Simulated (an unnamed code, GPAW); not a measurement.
# NO/Al(111): work function by functional and basis, part 2 of 3

Wanted: work functions and dipole of NO/Al(111).

GPAW 26.7.0 and the unnamed code; unnamed-code plane waves; slab in vacuum with a dipole correction, relaxation; PAW set soft_1 (the session's first sound run).

So far, upper work function (eV): step 2 (relaxing the atoms) 6.37.

## (3) Plane waves, PBE

With the geometry fixed, the planar mean of the potential gives the vacuum level on each side.

This step: GPAW, PAW setups; slab in vacuum (GPAW 26.7.0).

Input file run.py:

```python
import json
import numpy as np
from ase import Atoms
from gpaw import GPAW, PW

slab = Atoms(
    ['Al', 'Al', 'Al', 'Al', 'Al', 'Al', 'Al', 'Al', 'Al', 'Al', 'Al', 'Al', 'Al', 'Al', 'Al', 'Al', 'N', 'N', 'O', 'O'],
    positions=[
        [0.00000, 0.00000, 7.00000],
        [1.43189, 0.82670, 9.33827],
        [2.86378, 1.65013, 11.58471],
        [-0.00000, -0.06025, 14.16973],
        [1.43189, 2.48011, 7.00000],
        [2.86378, 3.30681, 9.33827],
        [4.29567, 4.16872, 11.76926],
        [1.43189, 2.31050, 13.90640],
        [2.86378, 0.00000, 7.00000],
        [4.29567, 0.82670, 9.33827],
        [5.72756, 1.65013, 11.58471],
        [2.86378, -0.06025, 14.16973],
        [4.29567, 2.48011, 7.00000],
        [5.72756, 3.30681, 9.33827],
        [7.15946, 4.16872, 11.76926],
        [4.29567, 2.31050, 13.90640],
        [1.43189, -1.07762, 15.23336],
        [4.29567, -1.07762, 15.23336],
        [1.43189, -1.28292, 16.47590],
        [4.29567, -1.28292, 16.47590]],
    cell=[[5.72756, 0.0, 0.0], [2.86378, 4.96022, 0.0], [0.0, 0.0, 23.4739]],
    pbc=[True, True, False])

slab.calc = GPAW(mode=PW(500), xc='PBE', kpts={'size': (7, 7, 1), 'gamma': True},
                 occupations={'name': 'fermi-dirac', 'width': 0.1}, nbands='200%',
                 convergence={'density': 1e-05}, maxiter=200,
                 poissonsolver={'dipolelayer': 'xy'},
                 symmetry={'tolerance': 1e-3}, txt='slab.txt')
result = {}
energy = slab.get_potential_energy()
fermi = slab.calc.get_fermi_level()
v = slab.calc.get_electrostatic_potential().mean((0, 1)) - fermi
n = slab.calc.get_pseudo_density().mean((0, 1))
L = slab.cell[2, 2]
z = np.arange(len(v)) * L / len(v)
low, high = slab.positions[:, 2].min(), slab.positions[:, 2].max()
below, above = np.interp([low - 4.8, high + 4.8], z, v)
slopes = [np.interp(x, z, np.gradient(v, z)) for x in (low - 4.8, high + 4.8)]
eps = np.array([[slab.calc.get_eigenvalues(k, s) for k in range(len(slab.calc.get_ibz_k_points()))]
                for s in range(slab.calc.get_number_of_spins())]) - fermi
top, bottom = eps[eps < 0].max(), eps[eps > 0].min()
dipole = slab.get_dipole_moment()[2]
print(f'energy {energy:.4f} eV, Fermi level {fermi:.4f} eV, dipole {dipole:.5f} e A')
print(f'potential 4.8 A off the faces, from the Fermi level: lower {below:.4f} eV, upper {above:.4f} eV')
print(f'slope of the potential there: lower {slopes[0]:.5f}, upper {slopes[1]:.5f} eV/A')
print(f'nearest levels on the mesh: {top:.4f} and {bottom:.4f} eV')
print('magnetic moment', round(slab.get_magnetic_moment(), 3))
result.update(energy=energy, fermi=fermi, dipole=dipole, below=below, above=above, slopes=slopes, edges=[top, bottom],
              z=z.tolist(), v=v.tolist(), n=n.tolist(), positions=slab.positions.tolist(),
              forces=slab.get_forces(apply_constraint=False).tolist(), moments=slab.get_magnetic_moments().tolist())
json.dump(result, open('result.json', 'w'))
```

Run with:

```
$ OMP_NUM_THREADS=1 OPENBLAS_NUM_THREADS=1 python run.py
```

The program printed:

```text
energy -83.1020 eV, Fermi level 0.2428 eV, dipole -0.36229 e A
potential 4.8 A off the faces, from the Fermi level: lower 4.0527 eV, upper 6.3589 eV
slope of the potential there: lower -0.00100, upper 0.00056 eV/A
nearest levels on the mesh: -0.0003 and 0.0172 eV
magnetic moment 0.0
```

This step gave:

| Item | Value |
| --- | --- |
| dipole along the normal | -0.3623 e·Å |
| levels nearest the Fermi level on the mesh | -2.56e-4, 0.01718 eV from the Fermi level |
| upper work function | 6.359 eV |
| lower work function | 4.053 eV |

Electrostatic potential energy of an electron (without an applied field's), less the Fermi level, planar mean against z:

| z (Å) | electrostatic potential energy of an electron (without an applied field's), less the Fermi level, planar mean (eV) |
| --- | --- |
| 0.0 | 5.21 |
| 0.5 | 4.05 |
| 1.0 | 4.05 |
| 1.5 | 4.05 |
| 2.0 | 4.05 |
| 2.5 | 4.05 |
| 3.0 | 4.05 |
| 3.5 | 4.04 |
| 4.0 | 4.02 |
| 4.5 | 3.95 |
| 5.0 | 3.69 |
| 5.5 | 2.80 |
| 6.0 | -0.0395 |
| 6.5 | -7.62 |
| 7.0 | -15.7 |
| 7.5 | -7.72 |
| 8.0 | -0.982 |
| 8.5 | -2.27 |
| 9.0 | -11.3 |
| 9.5 | -14.7 |
| 10.0 | -4.73 |
| 10.5 | -0.564 |
| 11.0 | -4.56 |
| 11.5 | -14.1 |
| 12.0 | -11.5 |
| 12.5 | -2.52 |
| 13.0 | -0.928 |
| 13.5 | -7.25 |
| 14.0 | -15.2 |
| 14.5 | -9.21 |
| 15.0 | -5.73 |
| 15.5 | -2.44 |
| 16.0 | 1.49 |
| 16.5 | -1.86 |
| 17.0 | 4.56 |
| 17.5 | 6.12 |
| 18.0 | 6.32 |
| 18.5 | 6.35 |
| 19.0 | 6.36 |
| 19.5 | 6.36 |
| 20.0 | 6.36 |
| 20.5 | 6.36 |
| 21.0 | 6.36 |
| 21.5 | 6.36 |
| 22.0 | 6.36 |
| 22.5 | 6.36 |
| 23.0 | 6.36 |

Pseudo valence density, planar mean against z:

| z (Å) | pseudo valence density, planar mean (e/Å³) |
| --- | --- |
| 2.5 | 2.5e-5 |
| 3.0 | 8.4e-5 |
| 3.5 | 2.9e-4 |
| 4.0 | 0.00103 |
| 4.5 | 0.00355 |
| 5.0 | 0.0127 |
| 5.5 | 0.0407 |
| 6.0 | 0.105 |
| 6.5 | 0.184 |
| 7.0 | 0.149 |
| 7.5 | 0.198 |
| 8.0 | 0.178 |
| 8.5 | 0.187 |
| 9.0 | 0.188 |
| 9.5 | 0.159 |
| 10.0 | 0.196 |
| 10.5 | 0.178 |
| 11.0 | 0.193 |
| 11.5 | 0.162 |
| 12.0 | 0.182 |
| 12.5 | 0.187 |
| 13.0 | 0.178 |
| 13.5 | 0.191 |
| 14.0 | 0.159 |
| 14.5 | 0.257 |
| 15.0 | 0.414 |
| 15.5 | 0.311 |
| 16.0 | 0.259 |
| 16.5 | 0.485 |
| 17.0 | 0.172 |
| 17.5 | 0.0221 |
| 18.0 | 0.00288 |
| 18.5 | 4.2e-4 |
| 19.0 | 6.2e-5 |
| 19.5 | 1.1e-5 |

Force by atom:

| atom | x (eV/Å) | y (eV/Å) | z (eV/Å) | size |
| --- | --- | --- | --- | --- |
| Al1 | 0.000 | 0.088 | -0.044 | 0.098 |
| Al2 | 0.000 | -0.110 | -0.113 | 0.158 |
| Al3 | 0.000 | -0.004 | 0.002 | 0.005 |
| Al4 | 0.000 | 0.067 | -0.075 | 0.100 |
| Al5 | 0.000 | -0.072 | -0.033 | 0.079 |
| Al6 | 0.000 | 0.090 | 0.174 | 0.195 |
| Al7 | 0.000 | 0.007 | 0.005 | 0.008 |
| Al8 | 0.000 | -0.048 | -0.039 | 0.062 |
| Al9 | 0.000 | 0.088 | -0.044 | 0.098 |
| Al10 | 0.000 | -0.110 | -0.113 | 0.158 |
| Al11 | 0.000 | -0.004 | 0.002 | 0.004 |
| Al12 | 0.000 | 0.067 | -0.075 | 0.100 |
| Al13 | 0.000 | -0.072 | -0.033 | 0.079 |
| Al14 | 0.000 | 0.090 | 0.174 | 0.195 |
| Al15 | 0.000 | 0.007 | 0.005 | 0.008 |
| Al16 | 0.000 | -0.048 | -0.039 | 0.062 |
| N17 | 0.000 | -0.065 | 0.395 | 0.400 |
| N18 | 0.000 | -0.065 | 0.395 | 0.400 |
| O19 | 0.000 | 0.046 | -0.282 | 0.286 |
| O20 | 0.000 | 0.046 | -0.282 | 0.286 |

The potential is flat to 1.0e-3 eV/Å where it is read, so the vacuum is wide enough. The geometry is the other program's minimum; here the largest force on a free atom is 0.40 eV/Å.

## (4) Self-consistent run: xc = "LDA"

The same geometry under LDA, to see how far the functional moves the levels against the vacuum.

Changes to run.py since step 3:

```diff
@@ -31,3 +31,3 @@
 
-slab.calc = GPAW(mode=PW(500), xc='PBE', kpts={'size': (7, 7, 1), 'gamma': True},
+slab.calc = GPAW(mode=PW(500), xc='LDA', kpts={'size': (7, 7, 1), 'gamma': True},
                  occupations={'name': 'fermi-dirac', 'width': 0.1}, nbands='200%',
```

The program printed:

```text
energy -92.5862 eV, Fermi level 0.0206 eV, dipole -0.38126 e A
potential 4.8 A off the faces, from the Fermi level: lower 4.2214 eV, upper 6.6484 eV
slope of the potential there: lower -0.00095, upper 0.00057 eV/A
nearest levels on the mesh: -0.0054 and 0.0110 eV
magnetic moment 0.0
```

This step gave:

* dipole along the normal: -0.3813 e·Å
* levels nearest the Fermi level on the mesh: -0.005353, 0.01095 eV from the Fermi level
* upper work function: 6.648 eV
* lower work function: 4.221 eV

Electrostatic potential energy of an electron (without an applied field's), less the Fermi level, planar mean against z:

z (Å), electrostatic potential energy of an electron (without an applied field's), less the Fermi level, planar mean (eV) and a bar from the least value:
```
      0.0        5.4 ############################
      0.5        4.2 ###########################
      1.0        4.2 ###########################
      1.5        4.2 ###########################
      2.0        4.2 ###########################
      2.5        4.2 ###########################
      3.0        4.2 ###########################
      3.5        4.2 ###########################
      4.0        4.2 ###########################
      4.5        4.1 ###########################
      5.0        3.9 ##########################
      5.5        2.9 #########################
      6.0        0.1 #####################
      6.5       -7.4 ###########
      7.0      -15.5 
      7.5       -7.5 ###########
      8.0       -0.8 ####################
      8.5       -2.1 ##################
      9.0      -11.1 ######
      9.5      -14.5 #
     10.0       -4.5 ###############
     10.5       -0.4 ####################
     11.0       -4.4 ###############
     11.5      -13.9 ##
     12.0      -11.3 ######
     12.5       -2.3 ##################
     13.0       -0.8 ####################
     13.5       -7.0 ###########
     14.0      -14.9 #
     14.5       -9.0 #########
     15.0       -5.5 ##############
     15.5       -2.2 ##################
     16.0        1.8 #######################
     16.5       -1.6 ###################
     17.0        4.8 ############################
     17.5        6.4 ##############################
     18.0        6.6 ##############################
     18.5        6.6 ##############################
     19.0        6.6 ##############################
     19.5        6.6 ##############################
     20.0        6.6 ##############################
     20.5        6.6 ##############################
     21.0        6.6 ##############################
     21.5        6.6 ##############################
     22.0        6.6 ##############################
     22.5        6.6 ##############################
     23.0        6.6 ##############################
```

The pseudo valence density, planar mean oscillates, so the rows of the table below give means over windows of 1 Å about each position, cut where the curve ends. Its maxima inside the range that stand out by 2 % of the span (Å: e/Å³): 6.6: 0.191, 7.5: 0.200, 8.8: 0.203, 10.0: 0.199, 11.1: 0.197, 12.2: 0.199, 13.5: 0.192, 15.0: 0.418, 16.5: 0.492. Its minima: 6.9: 0.146, 8.1: 0.174, 9.4: 0.141, 10.5: 0.176, 11.6: 0.146, 13.0: 0.175, 13.9: 0.159, 15.8: 0.230.

Table of pseudo valence density, planar mean by z; means over each step:

| z (Å) | pseudo valence density, planar mean (e/Å³) |
| --- | --- |
| 2 | 9.2e-6 |
| 3 | 1.1e-4 |
| 4 | 0.00136 |
| 5 | 0.0161 |
| 6 | 0.109 |
| 7 | 0.172 |
| 8 | 0.183 |
| 9 | 0.177 |
| 10 | 0.185 |
| 11 | 0.184 |
| 12 | 0.176 |
| 13 | 0.182 |
| 14 | 0.186 |
| 15 | 0.357 |
| 16 | 0.320 |
| 17 | 0.210 |
| 18 | 0.00561 |
| 19 | 1.1e-4 |
| 20 | 3.2e-6 |

Force by atom:

| atom | x (eV/Å) | y (eV/Å) | z (eV/Å) | size |
| --- | --- | --- | --- | --- |
| Al1 | 0.00 | 0.09 | 0.10 | 0.13 |
| Al2 | 0.00 | -0.10 | -0.10 | 0.14 |
| Al3 | 0.00 | -0.01 | -0.02 | 0.02 |
| Al4 | 0.00 | -0.12 | 0.12 | 0.17 |
| Al5 | 0.00 | -0.07 | 0.10 | 0.13 |
| Al6 | 0.00 | 0.08 | 0.17 | 0.18 |
| Al7 | 0.00 | 0.02 | 0.03 | 0.04 |
| Al8 | 0.00 | 0.08 | 0.05 | 0.09 |
| Al9 | 0.00 | 0.09 | 0.10 | 0.13 |
| Al10 | 0.00 | -0.10 | -0.10 | 0.14 |
| Al11 | 0.00 | -0.01 | -0.02 | 0.02 |
| Al12 | 0.00 | -0.12 | 0.12 | 0.17 |
| Al13 | 0.00 | -0.07 | 0.10 | 0.13 |
| Al14 | 0.00 | 0.08 | 0.17 | 0.18 |
| Al15 | 0.00 | 0.02 | 0.03 | 0.04 |
| Al16 | 0.00 | 0.08 | 0.05 | 0.09 |
| N17 | 0.00 | -0.15 | 0.82 | 0.83 |
| N18 | 0.00 | -0.15 | 0.82 | 0.83 |
| O19 | 0.00 | 0.19 | -1.27 | 1.28 |
| O20 | 0.00 | 0.19 | -1.27 | 1.28 |

The upper face's work function is 6.648 eV, against 6.359 eV in the first plane-wave PBE run at this geometry.

## (5) Self-consistent run: xc = "revPBE"

The same geometry under revPBE, to see how far the functional moves the levels against the vacuum.

Changes to run.py since step 4:

```diff
@@ -31,3 +31,3 @@
 
-slab.calc = GPAW(mode=PW(500), xc='LDA', kpts={'size': (7, 7, 1), 'gamma': True},
+slab.calc = GPAW(mode=PW(500), xc='revPBE', kpts={'size': (7, 7, 1), 'gamma': True},
                  occupations={'name': 'fermi-dirac', 'width': 0.1}, nbands='200%',
```

The program printed:

```text
energy -78.6439 eV, Fermi level 0.3329 eV, dipole -0.35583 e A
potential 4.8 A off the faces, from the Fermi level: lower 3.9779 eV, upper 6.2429 eV
slope of the potential there: lower -0.00105, upper 0.00056 eV/A
nearest levels on the mesh: -0.0073 and 0.0008 eV
magnetic moment 0.0
```

Numbers from this step:

```
dipole along the normal                    : -0.3558 e·Å
levels nearest the Fermi level on the mesh : -0.007298, 7.88e-4 eV from the Fermi level
upper work function                        : 6.243 eV
lower work function                        : 3.978 eV
```

Electrostatic potential energy of an electron (without an applied field's), less the Fermi level, planar mean against z:

| z (Å) | electrostatic potential energy of an electron (without an applied field's), less the Fermi level, planar mean (eV) |
| --- | --- |
| 0.0 | 5.11 |
| 0.5 | 3.98 |
| 1.0 | 3.98 |
| 1.5 | 3.98 |
| 2.0 | 3.98 |
| 2.5 | 3.98 |
| 3.0 | 3.98 |
| 3.5 | 3.97 |
| 4.0 | 3.95 |
| 4.5 | 3.88 |
| 5.0 | 3.63 |
| 5.5 | 2.75 |
| 6.0 | -0.0965 |
| 6.5 | -7.70 |
| 7.0 | -15.8 |
| 7.5 | -7.81 |
| 8.0 | -1.05 |
| 8.5 | -2.34 |
| 9.0 | -11.4 |
| 9.5 | -14.8 |
| 10.0 | -4.81 |
| 10.5 | -0.626 |
| 11.0 | -4.63 |
| 11.5 | -14.2 |
| 12.0 | -11.6 |
| 12.5 | -2.59 |
| 13.0 | -0.993 |
| 13.5 | -7.34 |
| 14.0 | -15.3 |
| 14.5 | -9.31 |
| 15.0 | -5.82 |
| 15.5 | -2.54 |
| 16.0 | 1.39 |
| 16.5 | -1.97 |
| 17.0 | 4.45 |
| 17.5 | 6.00 |
| 18.0 | 6.21 |
| 18.5 | 6.24 |
| 19.0 | 6.24 |
| 19.5 | 6.24 |
| 20.0 | 6.24 |
| 20.5 | 6.24 |
| 21.0 | 6.24 |
| 21.5 | 6.24 |
| 22.0 | 6.24 |
| 22.5 | 6.24 |
| 23.0 | 6.24 |

The upper face's work function is 6.243 eV, against 6.359 eV in the first plane-wave PBE run at this geometry.

## (6) OptPBE vdW: xc = "optPBE-vdW"

The same geometry under optPBE-vdW, to see how far the functional moves the levels against the vacuum (the van der Waals functionals take revPBE setups).

Changes to run.py since step 5:

```diff
@@ -31,3 +31,3 @@
 
-slab.calc = GPAW(mode=PW(500), xc='revPBE', kpts={'size': (7, 7, 1), 'gamma': True},
+slab.calc = GPAW(mode=PW(500), xc='optPBE-vdW', kpts={'size': (7, 7, 1), 'gamma': True},
                  occupations={'name': 'fermi-dirac', 'width': 0.1}, nbands='200%',
```

The program printed:

```text
energy -171.7582 eV, Fermi level 0.1395 eV, dipole -0.38692 e A
potential 4.8 A off the faces, from the Fermi level: lower 4.1756 eV, upper 6.6391 eV
slope of the potential there: lower -0.00181, upper 0.00058 eV/A
nearest levels on the mesh: -0.0011 and 0.0139 eV
magnetic moment 0.0
```

Numbers from this step:

```
dipole along the normal                    : -0.3869 e·Å
levels nearest the Fermi level on the mesh : -0.001117, 0.01395 eV from the Fermi level
upper work function                        : 6.639 eV
lower work function                        : 4.176 eV
```

The upper face's work function is 6.639 eV, against 6.359 eV in the first plane-wave PBE run at this geometry.

## (7) Real-space grid: mode = "fd"

A real-space grid is a second complete basis, so it checks the plane-wave result.

Changes to run.py since step 6:

```diff
@@ -3,3 +3,3 @@
 from ase import Atoms
-from gpaw import GPAW, PW
+from gpaw import GPAW
 
@@ -31,3 +31,3 @@
 
-slab.calc = GPAW(mode=PW(500), xc='optPBE-vdW', kpts={'size': (7, 7, 1), 'gamma': True},
+slab.calc = GPAW(mode='fd', h=0.18, xc='PBE', kpts={'size': (7, 7, 1), 'gamma': True},
                  occupations={'name': 'fermi-dirac', 'width': 0.1}, nbands='200%',
```

The program printed:

```text
energy -85.5063 eV, Fermi level -5.2215 eV, dipole -0.36778 e A
potential 4.8 A off the faces, from the Fermi level: lower 4.0500 eV, upper 6.3928 eV
slope of the potential there: lower -0.00083, upper 0.00000 eV/A
nearest levels on the mesh: -0.0066 and 0.0146 eV
magnetic moment 0.0
```

Numbers from this step:

```
dipole along the normal                    : -0.3678 e·Å
levels nearest the Fermi level on the mesh : -0.006591, 0.01456 eV from the Fermi level
upper work function                        : 6.393 eV
lower work function                        : 4.050 eV
```

The upper face's work function is 6.393 eV, against 6.359 eV in the first plane-wave PBE run at this geometry.

## (8) The ladder

The runs compared:

| no. | run | upper work function (eV) | lower work function (eV) |
| --- | --- | --- | --- |
| 1 | pw | 6.359 | 4.053 |
| 2 | LDA | 6.648 | 4.221 |
| 3 | revPBE | 6.243 | 3.978 |
| 4 | optPBE vdW | 6.639 | 4.176 |
| 5 | fd | 6.393 | 4.050 |

(Continued in part 3 of 3.)

[Logs are printed without paths, hosts, clocks, repeated set-up lines and the standing remarks that a program may print on its own settings, such as how far it seeks lower states.]

[Hosts, paths, dates, database ids (printed as entryN), source tags and the programs' standing remarks are cut or masked in the printed files.]
